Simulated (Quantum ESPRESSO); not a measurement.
# Band extrema and thermoelectric coefficients of LuSb (invented, zincblende type), part 2 of 6

How do electrons and holes move in LuSb (invented, zincblende type)? Find the band edges, their curvature and the transport coefficients against doping.

Quantum ESPRESSO 7.5; DFT PBEsol, scalar-relativistic, plane waves, PseudoDojo stringent norm-conserving pseudopotentials.

So far, gap on the ground-state mesh (eV): step 2 (a first look on a coarse mesh) 1.33.

**3. Relaxation**

Gaps and masses hang on the geometry, which is therefore relaxed at this level first.

The input, relax.in:

```
&CONTROL
  calculation   = 'vc-relax'
  prefix        = 'x'
  outdir        = './tmp'
  pseudo_dir    = './pseudo'
  tprnfor       = .true.
  tstress       = .true.
  forc_conv_thr = 2.0d-05
  etot_conv_thr = 1.0d-07
  nstep         = 40
/
&SYSTEM
  ibrav       = 0
  nat         = 2
  ntyp        = 2
  ecutwfc     = 100.0
  occupations = 'fixed'
  nbnd        = 26
/
&ELECTRONS
  conv_thr         = 1.0d-11
  mixing_beta      = 0.7
  electron_maxstep = 100
/
&IONS
/
&CELL
  press_conv_thr = 0.1
/
ATOMIC_SPECIES
 Lu    174.9668  Lu.upf
 Sb    121.7600  Sb.upf
CELL_PARAMETERS angstrom
     0.000000000    3.798960000    3.798960000
     3.798960000    0.000000000    3.798960000
     3.798960000    3.798960000    0.000000000
ATOMIC_POSITIONS crystal
 Lu     0.000000000   0.000000000   0.000000000
 Sb     0.250000000   0.250000000   0.250000000
K_POINTS automatic
 6 6 6 0 0 0
```

On the command line:

```
$ OMP_NUM_THREADS=1 mpirun -n 4 pw.x -nk 4 -in relax.in > relax.out
```

The log of the run:

```text
[banner, memory and clock lines left out]
Program PWSCF v.7.5

     Message from routine setup:
     using ibrav=0 with symmetry is DISCOURAGED, use correct ibrav instead

     G-vector sticks info

     bravais-lattice index     =            0
     lattice parameter (alat)  =      10.1526  a.u.
     unit-cell volume          =     739.9813 (a.u.)^3
     number of atoms/cell      =            2
     number of atomic types    =            2
     number of electrons       =        48.00
     number of Kohn-Sham states=           26
     kinetic-energy cutoff     =     100.0000  Ry
     charge density cutoff     =     400.0000  Ry
     scf convergence threshold =      1.0E-11
     mixing beta               =       0.7000
     number of iterations used =            8  plain     mixing
     energy convergence thresh.=      1.0E-07
     force convergence thresh. =      2.0E-05
     press convergence thresh. =      1.0E-01
     Exchange-correlation= PBESOL
                           (   1   4  10   8   0   0   0)
     nstep                     =           40

     celldm(1)=  10.152631  celldm(2)=   0.000000  celldm(3)=   0.000000
     celldm(4)=   0.000000  celldm(5)=   0.000000  celldm(6)=   0.000000

     crystal axes: (cart. coord. in units of alat)
               a(1) = (   0.000000   0.707107   0.707107 )
               a(2) = (   0.707107   0.000000   0.707107 )
               a(3) = (   0.707107   0.707107   0.000000 )

     reciprocal axes: (cart. coord. in units 2 pi/alat)
               b(1) = ( -0.707107  0.707107  0.707107 )
               b(2) = (  0.707107 -0.707107  0.707107 )
               b(3) = (  0.707107  0.707107 -0.707107 )

     PseudoPot. # 1 for Lu read from file:
     ./pseudo/Lu.upf
     Pseudo is Norm-conserving + core correction, Zval = 25.0
     Using radial grid of 2008 points,  8 beta functions with:
                l(1) =   0
                l(2) =   0
                l(3) =   1
                l(4) =   1
                l(5) =   2
                l(6) =   2
                l(7) =   3
                l(8) =   3

     PseudoPot. # 2 for Sb read from file:
     ./pseudo/Sb.upf
     Pseudo is Norm-conserving + core correction, Zval = 23.0
     Using radial grid of 1434 points,  6 beta functions with:
                l(1) =   0
                l(2) =   0
                l(3) =   1
                l(4) =   1
                l(5) =   2
                l(6) =   2

     atomic species   valence    mass     pseudopotential
     Lu               25.00   174.96680     Lu( 1.00)
     Sb               23.00   121.76000     Sb( 1.00)

     24 Sym. Ops. (no inversion) found

   Cartesian axes

     site n.     atom                  positions (alat units)
         1        Lu     tau(   1) = (   0.0000000   0.0000000   0.0000000  )
         2        Sb     tau(   2) = (   0.3535534   0.3535534   0.3535534  )

     number of k points=    16
                       cart. coord. in units 2pi/alat
        k(    1) = (   0.0000000   0.0000000   0.0000000), wk =   0.0092593
        k(    2) = (   0.1178511   0.1178511  -0.1178511), wk =   0.0740741
        k(    3) = (   0.2357023   0.2357023  -0.2357023), wk =   0.0740741
        k(    4) = (  -0.3535534  -0.3535534   0.3535534), wk =   0.0370370
        k(    5) = (   0.2357023   0.0000000  -0.0000000), wk =   0.0555556
        k(    6) = (   0.3535534   0.1178511  -0.1178511), wk =   0.2222222
        k(    7) = (  -0.2357023  -0.4714045   0.4714045), wk =   0.2222222
        k(    8) = (  -0.1178511  -0.3535534   0.3535534), wk =   0.2222222
        k(    9) = (   0.0000000  -0.2357023   0.2357023), wk =   0.1111111
        k(   10) = (   0.4714045   0.0000000  -0.0000000), wk =   0.0555556
        k(   11) = (  -0.1178511  -0.5892557   0.5892557), wk =   0.2222222
        k(   12) = (  -0.0000000  -0.4714045   0.4714045), wk =   0.1111111
        k(   13) = (  -0.7071068   0.0000000   0.0000000), wk =   0.0277778
        k(   14) = (  -0.2357023  -0.4714045   0.7071068), wk =   0.2222222
        k(   15) = (  -0.1178511  -0.3535534   0.5892557), wk =   0.2222222
        k(   16) = (  -0.7071068   0.2357023   0.0000000), wk =   0.1111111

     Dense  grid:    99965 G-vectors     FFT dimensions: (  72,  72,  72)

     Initial potential from superposition of free atoms

     starting charge      47.9958, renormalised to      48.0000
     Starting wfcs are   30 randomized atomic wfcs

     per-process dynamical memory:    90.8 Mb

     Self-consistent Calculation

     iteration #  1     ecut=   100.00 Ry     beta= 0.70
     Davidson diagonalization with overlap
     ethr =  1.00E-02,  avg # of iterations =  2.5

     Threshold (ethr) on eigenvalues was too large:
     Diagonalizing with lowered threshold

     Davidson diagonalization with overlap
     ethr =  4.55E-04,  avg # of iterations =  2.4

     total energy              =    -998.33299934 Ry
     estimated scf accuracy    <       0.20500269 Ry

     iteration #  2     ecut=   100.00 Ry     beta= 0.70
     Davidson diagonalization with overlap
     ethr =  4.27E-04,  avg # of iterations =  5.2

     total energy              =    -998.36288484 Ry
     estimated scf accuracy    <       0.20598239 Ry

     iteration #  3     ecut=   100.00 Ry     beta= 0.70
     Davidson diagonalization with overlap
     ethr =  4.27E-04,  avg # of iterations =  3.6

     total energy              =    -998.41394040 Ry
     estimated scf accuracy    <       0.00266308 Ry

     iteration #  4     ecut=   100.00 Ry     beta= 0.70
     Davidson diagonalization with overlap
     ethr =  5.55E-06,  avg # of iterations =  6.0

     total energy              =    -998.41437954 Ry
     estimated scf accuracy    <       0.00057197 Ry

     iteration #  5     ecut=   100.00 Ry     beta= 0.70
     Davidson diagonalization with overlap
     ethr =  1.19E-06,  avg # of iterations =  4.6

     total energy              =    -998.41449304 Ry
     estimated scf accuracy    <       0.00000586 Ry

     iteration #  6     ecut=   100.00 Ry     beta= 0.70
     Davidson diagonalization with overlap
     ethr =  1.22E-08,  avg # of iterations =  4.6

     total energy              =    -998.41449587 Ry
     estimated scf accuracy    <       0.00000226 Ry

     iteration #  7     ecut=   100.00 Ry     beta= 0.70
     Davidson diagonalization with overlap
     ethr =  4.71E-09,  avg # of iterations =  3.9

     total energy              =    -998.41449637 Ry
     estimated scf accuracy    <       0.00000003 Ry

     iteration #  8     ecut=   100.00 Ry     beta= 0.70
     Davidson diagonalization with overlap
     ethr =  5.70E-11,  avg # of iterations =  4.8

[...]
crystal axes: (cart. coord. in units of alat)
               a(1) = (  -0.000000   0.628021   0.628021 )
               a(2) = (   0.628021  -0.000000   0.628021 )
               a(3) = (   0.628021   0.628021  -0.000000 )

     reciprocal axes: (cart. coord. in units 2 pi/alat)
               b(1) = ( -0.796151  0.796151  0.796151 )
               b(2) = (  0.796151 -0.796151  0.796151 )
               b(3) = (  0.796151  0.796151 -0.796151 )

     PseudoPot. # 1 for Lu read from file:
     ./pseudo/Lu.upf
     Pseudo is Norm-conserving + core correction, Zval = 25.0
     Using radial grid of 2008 points,  8 beta functions with:
                l(1) =   0
                l(2) =   0
[...]
l(7) =   3
                l(8) =   3

     PseudoPot. # 2 for Sb read from file:
     ./pseudo/Sb.upf
     Pseudo is Norm-conserving + core correction, Zval = 23.0
     Using radial grid of 1434 points,  6 beta functions with:
                l(1) =   0
                l(2) =   0
                l(3) =   1
                l(4) =   1
                l(5) =   2
                l(6) =   2

     atomic species   valence    mass     pseudopotential
     Lu               25.00   174.96680     Lu( 1.00)
     Sb               23.00   121.76000     Sb( 1.00)

     24 Sym. Ops. (no inversion) found

   Cartesian axes

     site n.     atom                  positions (alat units)
         1        Lu     tau(   1) = (   0.0000000   0.0000000  -0.0000000  )
         2        Sb     tau(   2) = (   0.3140107   0.3140107   0.3140107  )

     number of k points=    16
                       cart. coord. in units 2pi/alat
[...]
k(    9) = (   0.0000000  -0.2653838   0.2653838), wk =   0.1111111
        k(   10) = (   0.5307675  -0.0000000   0.0000000), wk =   0.0555556
        k(   11) = (  -0.1326919  -0.6634594   0.6634594), wk =   0.2222222
        k(   12) = (   0.0000000  -0.5307675   0.5307675), wk =   0.1111111
        k(   13) = (  -0.7961513   0.0000000  -0.0000000), wk =   0.0277778
        k(   14) = (  -0.2653838  -0.5307675   0.7961513), wk =   0.2222222
        k(   15) = (  -0.1326919  -0.3980757   0.6634594), wk =   0.2222222
        k(   16) = (  -0.7961513   0.2653838  -0.0000000), wk =   0.1111111

     Dense  grid:    70049 G-vectors     FFT dimensions: (  60,  60,  60)

     Initial potential from superposition of free atoms

     starting charge      47.9958, renormalised to      48.0000
     Starting wfcs are   30 randomized atomic wfcs

     per-process dynamical memory:    69.4 Mb

     Self-consistent Calculation

[...]
total energy              =    -998.48812584 Ry
[...]
iteration #  6     ecut=   100.00 Ry     beta= 0.70
     Davidson diagonalization with overlap
     ethr =  1.20E-08,  avg # of iterations =  3.7

     total energy              =    -998.48812677 Ry
     estimated scf accuracy    <       0.00000032 Ry

     iteration #  7     ecut=   100.00 Ry     beta= 0.70
     Davidson diagonalization with overlap
     ethr =  6.65E-10,  avg # of iterations =  4.2

     total energy              =    -998.48812692 Ry
     estimated scf accuracy    <       0.00000007 Ry

     iteration #  8     ecut=   100.00 Ry     beta= 0.70
     Davidson diagonalization with overlap
     ethr =  1.48E-10,  avg # of iterations =  3.3

     total energy              =    -998.48812693 Ry
     estimated scf accuracy    <          1.2E-09 Ry

     iteration #  9     ecut=   100.00 Ry     beta= 0.70
     Davidson diagonalization with overlap
     ethr =  2.59E-12,  avg # of iterations =  4.8

     total energy              =    -998.48812693 Ry
     estimated scf accuracy    <          4.8E-10 Ry

     iteration # 10     ecut=   100.00 Ry     beta= 0.70
     Davidson diagonalization with overlap
     ethr =  9.95E-13,  avg # of iterations =  2.0

     total energy              =    -998.48812693 Ry
     estimated scf accuracy    <          1.1E-10 Ry

     iteration # 11     ecut=   100.00 Ry     beta= 0.70
     Davidson diagonalization with overlap
     ethr =  2.26E-13,  avg # of iterations =  3.4

     total energy              =    -998.48812693 Ry
     estimated scf accuracy    <          1.0E-12 Ry

     iteration # 12     ecut=   100.00 Ry     beta= 0.70
     Davidson diagonalization with overlap
     ethr =  1.00E-13,  avg # of iterations =  1.6

     total energy              =    -998.48812693 Ry
     estimated scf accuracy    <          2.0E-13 Ry

     iteration # 13     ecut=   100.00 Ry     beta= 0.70
     Davidson diagonalization with overlap
     ethr =  1.00E-13,  avg # of iterations =  1.0

     End of self-consistent calculation

          k = 0.0000 0.0000 0.0000 (  8801 PWs)   bands (ev):

[...]
k = 0.1327 0.1327-0.1327 (  8762 PWs)   bands (ev):

[...]
k = 0.2654 0.2654-0.2654 (  8766 PWs)   bands (ev):

[...]
k =-0.3981-0.3981 0.3981 (  8754 PWs)   bands (ev):

[...]
k = 0.2654-0.0000 0.0000 (  8772 PWs)   bands (ev):

[...]
k = 0.3981 0.1327-0.1327 (  8766 PWs)   bands (ev):

[...]
k =-0.2654-0.5308 0.5308 (  8755 PWs)   bands (ev):

[...]
k =-0.1327-0.3981 0.3981 (  8758 PWs)   bands (ev):

[...]
k = 0.0000-0.2654 0.2654 (  8767 PWs)   bands (ev):

[...]
10.8044  11.2785

          k = 0.5308-0.0000 0.0000 (  8748 PWs)   bands (ev):

[...]
9.7939  11.4094

          k =-0.1327-0.6635 0.6635 (  8751 PWs)   bands (ev):

[...]
9.7564  10.8830

          k = 0.0000-0.5308 0.5308 (  8764 PWs)   bands (ev):

[...]
10.0013  11.1941

          k =-0.7962 0.0000-0.0000 (  8744 PWs)   bands (ev):

[...]
9.4797  10.4629

          k =-0.2654-0.5308 0.7962 (  8740 PWs)   bands (ev):

[...]
-18.5968 -18.5937 -18.4324 -18.3483 -18.3343   0.5200   3.5701   3.5724
     3.5753   3.5843   3.5859   3.5888   3.6074   6.1556   7.3229   7.8907
    10.2323  11.0115

          k =-0.1327-0.3981 0.6635 (  8758 PWs)   bands (ev):

  -133.7051 -86.7240 -86.7240 -86.7240 -47.8448 -18.7389 -18.7301 -18.6243
   -18.5971 -18.5956 -18.4692 -18.3550 -18.3431   0.6659   3.5714   3.5735
     3.5761   3.5842   3.5870   3.5882   3.5993   6.2366   6.9492   7.9026
     9.9901  11.1826

          k =-0.7962 0.2654-0.0000 (  8762 PWs)   bands (ev):

  -133.7051 -86.7240 -86.7240 -86.7240 -47.8448 -18.7304 -18.7229 -18.6132
   -18.6122 -18.5942 -18.4668 -18.3622 -18.3539   0.7372   3.5732   3.5743
     3.5760   3.5830   3.5861   3.5908   3.5933   6.0624   7.2007   7.9032
     9.6770  11.0067

     highest occupied, lowest unoccupied level (ev):     8.0261    9.4797

!    total energy              =    -998.48812693 Ry
     estimated scf accuracy    <          8.4E-14 Ry

     The total energy is the sum of the following terms:
     one-electron contribution =    -771.35857033 Ry
     hartree contribution      =     402.65291305 Ry
     xc contribution           =    -142.55768369 Ry
     ewald contribution        =    -487.22478596 Ry

     convergence has been achieved in  13 iterations

     Forces acting on atoms (cartesian axes, Ry/au):

     atom    1 type  1   force =     0.00000000    0.00000000    0.00000000
     atom    2 type  2   force =    -0.00000000   -0.00000000   -0.00000000

     Total force =     0.000000     Total SCF correction =     0.000000

     Computing stress (Cartesian axis) and pressure

          total   stress  (Ry/bohr**3)                   (kbar)     P=       -0.21
  -0.00000140   0.00000000  -0.00000000           -0.21        0.00       -0.00
  -0.00000000  -0.00000140   0.00000000           -0.00       -0.21        0.00
   0.00000000  -0.00000000  -0.00000140            0.00       -0.00       -0.21

     XML data file, charge density, pseudopotentials, collected wavefunctions
```

The job ended after 6 min (4 MPI ranks of Arm Neoverse V1, shared host; peak memory 0.19 GiB; 24 min of CPU time).

Relaxation path:

```
step  energy less that of the first step (eV)  largest force (eV/Å)  volume (Å³)
   1                                   0.0000                0.0000       109.65
   2                                  -0.1793                0.0000       105.64
   3                                  -0.4261                0.0000        99.80
   4                                  -0.7327                0.0000        91.46
   5                                  -0.9895                0.0000        79.83
   6                                  -1.0025                0.0000        75.97
   7                                  -1.0038                0.0000        76.87
   8                                  -1.0038                0.0000        76.82
   9                                  -1.0038                0.0000        76.82
  10                                  -1.0018                0.0000        76.82
```

```
conventional cell, symmetrised  before  after   change
                         a (Å)   7.598  6.748  -11.2 %
                         b (Å)   7.598  6.748  -11.2 %
                         c (Å)   7.598  6.748  -11.2 %
              volume (Å³/atom)   54.83  38.41  -29.9 %
```

The relaxed structure:

```
CELL_PARAMETERS angstrom
0.00000 3.37407 3.37407
3.37407 0.00000 3.37407
3.37407 3.37407 0.00000
ATOMIC_POSITIONS crystal
Lu 0.00000 0.00000 0.00000
Sb 0.25000 0.25000 0.25000
```

This step gave:

| Property | Result |
| --- | --- |
| free energy | -13585.1230 eV |
| energy per atom | -6792.5615 eV |
| volume per atom | 38.41 Å³ |
| pressure | -0.021 GPa |
| gap on the ground-state mesh | 1.454 eV |

The cell shrank by 29.9 % in volume.

(Part 2 of 6 ends here.)

[Launcher and loader lines and one remark on files are left out of these logs.]

[Logs are printed without paths, hosts, clocks, repeated set-up lines and the standing remarks that a program may print on its own settings, such as how far it seeks lower states.]

[Hosts, paths, dates, database ids (printed as entryN), source tags and the programs' standing remarks are cut or masked in the printed files.]
